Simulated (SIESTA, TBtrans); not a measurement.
# Transport through 4 layers of Ni in Cu(111), on the host's in-plane sites (relaxed at zero bias, lead layers held), part 4 of 4

Which level of theory is enough for the transmission of 4 layers of Ni in Cu(111), on the host's in-plane sites (relaxed at zero bias, lead layers held)? The current runs along the third cell vector; the first and last atoms are layers of the leads.

SIESTA 5.4.2 and TBtrans 5.4.2; PBE, numerical atomic orbitals (DZP), PseudoDojo norm-conserving files converted to PSML; other levels are named step by step (the session's first sound run).

So far, conductance (G₀): step 5 (transmission at zero bias, case PBE, DZP, periodic) 0.630.

In doubt: a PseudoDojo file used here is known to give poor structures and forces (step 7), which bears on pressures, cells, forces and phonons.

### 7. T(E) at 0 V, case basis SZP

This step: PBE, numerical atomic orbitals (SZP), PseudoDojo norm-conserving files converted to PSML; Hamiltonian of the periodic cell between leads' self-energies (TBtrans 5.4.2).

File TBT.fdf:

```
TS.Voltage 0 eV
TBT.HS DEV.TSHS
%block TBT.k
  20 0 0 0.0
  0 20 0 0.0
  0 0 1 0.0
%endblock TBT.k
%block TBT.Contour.line
  from -1.02 eV to 1.02 eV
  delta 0.04 eV
  method mid-rule
%endblock TBT.Contour.line
TBT.T.Bulk true
TBT.DOS.Gf true
TBT.T.Eig 0
TBT.Elecs.Eta 0.0001 eV
%include DEV.fdf
```

Run with:

```console
OMP_NUM_THREADS=1 mpirun -n 4 tbtrans TBT.fdf > szp.tbt0.out
```

What it wrote:

```text
[set-up: chosen lines alone; mixer, timer, moment and ruler lines and repeats of a warning are left out throughout]
                           *  WELCOME TO TBtrans  *
reinit: Reading from file TBT.fdf
reinit: System Label: DEV
tbt: Number of transport k-points = 202
tbt: Electronic temperature (reference)             =  300.0000 K
tbt: No applied bias
tbt:           >> Electrodes <<
tbt: >> Left
tbt:   Chemical shift                               =    0.000000 eV
tbt:   Electronic temperature                       =  300.000000 K
[...]
Left principal cell is perfect!
 Right principal cell is perfect!
Region (12): [A]-device
  [ 4 -- 15 ]
  [ 1 -- 3 ]
  [ 4 -- 6 ]
  [ 16 -- 18 ]
  [ 13 -- 15 ]
Region (5): [TRI] device region
tbt: [memory] sum of electrode and sparse: 3.594 MB
tbt: Estimated file size of DEV.TBT_UP.nc: 9.325 MB
[...]
Currents (ensure entire Fermi function window):
Left -> Right, V [V] / I [A]:  0.00000     V /  0.00000     A
Left -> Right, V [V] / P [W]:  0.00000     V /  0.00000     W
[...]
tbt: Estimated file size of DEV.TBT_DN.nc: 9.325 MB
[...]
Currents (ensure entire Fermi function window):
Left -> Right, V [V] / I [A]:  0.00000     V /  0.00000     A
Left -> Right, V [V] / P [W]:  0.00000     V /  0.00000     W
```

The job ended after 53 s (4 MPI ranks of Arm Neoverse V1, shared host; peak memory 0.25 GiB).

This step gave:

* transmission of spin up: 0.6596
* transmission of spin down: 0.5905
* conductance: 0.6367 G₀
* conductance per area: 8.60e14 S/m²

Each spin. Transmission against energy, zero at the Fermi level:

| energy (eV) | up | down |
| --- | --- | --- |
| -1.000 | 0.432 | 0.223 |
| -0.920 | 0.498 | 0.249 |
| -0.880 | 0.500 | 0.240 |
| -0.800 | 0.528 | 0.315 |
| -0.720 | 0.594 | 0.258 |
| -0.640 | 0.547 | 0.340 |
| -0.600 | 0.508 | 0.338 |
| -0.520 | 0.522 | 0.468 |
| -0.440 | 0.553 | 0.498 |
| -0.360 | 0.600 | 0.509 |
| -0.320 | 0.606 | 0.514 |
| -0.240 | 0.607 | 0.543 |
| -0.160 | 0.615 | 0.540 |
| -0.120 | 0.623 | 0.584 |
| -0.040 | 0.651 | 0.630 |
| 0.000 | 0.660 | 0.590 |
| 0.040 | 0.679 | 0.629 |
| 0.120 | 0.691 | 0.553 |
| 0.160 | 0.695 | 0.520 |
| 0.240 | 0.689 | 0.537 |
| 0.320 | 0.700 | 0.542 |
| 0.360 | 0.705 | 0.541 |
| 0.440 | 0.718 | 0.544 |
| 0.520 | 0.735 | 0.561 |
| 0.600 | 0.766 | 0.594 |
| 0.640 | 0.778 | 0.610 |
| 0.720 | 0.750 | 0.633 |
| 0.800 | 0.751 | 0.643 |
| 0.880 | 0.756 | 0.661 |
| 0.920 | 0.759 | 0.666 |
| 1.000 | 0.755 | 0.666 |

The conductance is 0.637 G0, 1.1 % over that of the case PBE, DZP, periodic. Per area that is a resistance of 0.00116 Ω µm².

### 8. Levels compared

This step: transmission of one junction over levels of basis, functional and code, with cost (SIESTA post-processed).

The levels are set side by side. They share one geometry, unless a row names other leads, so they differ by the settings that each row names.

Times from shared hosts. Ladder, by row:

| level | program | T at E_F, sum over listed spins | conductance (G0) | r.m.s. of T(E) from the first row | core-minutes, all zero-bias steps |
| --- | --- | --- | --- | --- | --- |
| PBE, DZP, periodic | TBtrans | 1.257 | 0.63 | 0 | 41.36 |
| basis SZP | TBtrans | 1.25 | 0.6367 | 0.04204 | 18.12 |

1e-10 stands for smaller values and for energies where a level's lead has no channel. Table of transmission by energy, zero at the Fermi level:

| energy (eV) | PBE, DZP, periodic | basis SZP |
| --- | --- | --- |
| -1.000 | 0.644 | 0.655 |
| -0.960 | 0.777 | 0.785 |
| -0.880 | 0.788 | 0.739 |
| -0.840 | 0.890 | 0.826 |
| -0.800 | 0.898 | 0.843 |
| -0.720 | 0.915 | 0.853 |
| -0.680 | 0.914 | 0.846 |
| -0.640 | 0.957 | 0.887 |
| -0.560 | 0.964 | 0.844 |
| -0.520 | 1.01 | 0.990 |
| -0.440 | 1.05 | 1.05 |
| -0.400 | 1.08 | 1.08 |
| -0.360 | 1.08 | 1.11 |
| -0.280 | 1.13 | 1.13 |
| -0.240 | 1.14 | 1.15 |
| -0.200 | 1.17 | 1.19 |
| -0.120 | 1.23 | 1.21 |
| -0.080 | 1.25 | 1.25 |
| -0.040 | 1.26 | 1.28 |
| 0.000 | 1.26 | 1.25 |
| 0.040 | 1.28 | 1.31 |
| 0.080 | 1.28 | 1.31 |
| 0.120 | 1.20 | 1.24 |
| 0.200 | 1.24 | 1.21 |
| 0.240 | 1.20 | 1.23 |
| 0.280 | 1.20 | 1.23 |
| 0.360 | 1.24 | 1.25 |
| 0.400 | 1.25 | 1.25 |
| 0.440 | 1.25 | 1.26 |
| 0.520 | 1.27 | 1.30 |
| 0.560 | 1.28 | 1.32 |
| 0.640 | 1.28 | 1.39 |
| 0.680 | 1.31 | 1.38 |
| 0.720 | 1.34 | 1.38 |
| 0.800 | 1.39 | 1.39 |
| 0.840 | 1.39 | 1.41 |
| 0.880 | 1.40 | 1.42 |
| 0.960 | 1.38 | 1.43 |
| 1.000 | 1.39 | 1.42 |

### 9. Summary of results

* conductance, PBE, DZP, periodic: 0.630 G₀
* conductance, basis SZP: 0.637 G₀
* largest force component left on a free atom in the relaxation shown, at its settings: 0.0829 eV/Å

In words: The conductance is 0.630 G0 by PBE, DZP, periodic and spans 0.630 (PBE, DZP, periodic) to 0.637 G0 (basis SZP) over the 2 levels of the ladder counted here; side tests aren't counted. So the choice hardly matters here. In the case PBE, DZP, periodic the junction passes 79 % of what the lead's channels allow. Its spin polarisation (up − down)/(up + down) at the Fermi level is 0.24 %, and it runs from -1.4 to 4.5 % within 0.08 eV. Among rungs that give a conductance the cost spans 18 to 41 core-minutes on shared hosts, where costs within about 30 % count as alike and the number of cycles enters too; among the ladder's rungs the cheapest within 10 % of the conductance by PBE, DZP, periodic is basis SZP, a match at the Fermi level that need not hold over the whole curve. The transverse mesh and the energy step were not refined, so the conductance is not shown to be converged. The film keeps the host's in-plane lattice and layer stacking, a strained phase that need not be stable. Of the session's 8 records, 1 is not shown: repeated electrode runs and relaxations, cycles of the same form as earlier ones, some side tests of settings, or summaries that rest on unsound runs.

[Logs are printed without paths, hosts, clocks, repeated set-up lines and the standing remarks that a program may print on its own settings, such as how far it seeks lower states.]

[Hosts, paths, dates, database ids (printed as entryN), source tags and the programs' standing remarks are cut or masked in the printed files.]

[The hand estimate by Mott's formula is printed only where it lies within 25 % of the full integral.]
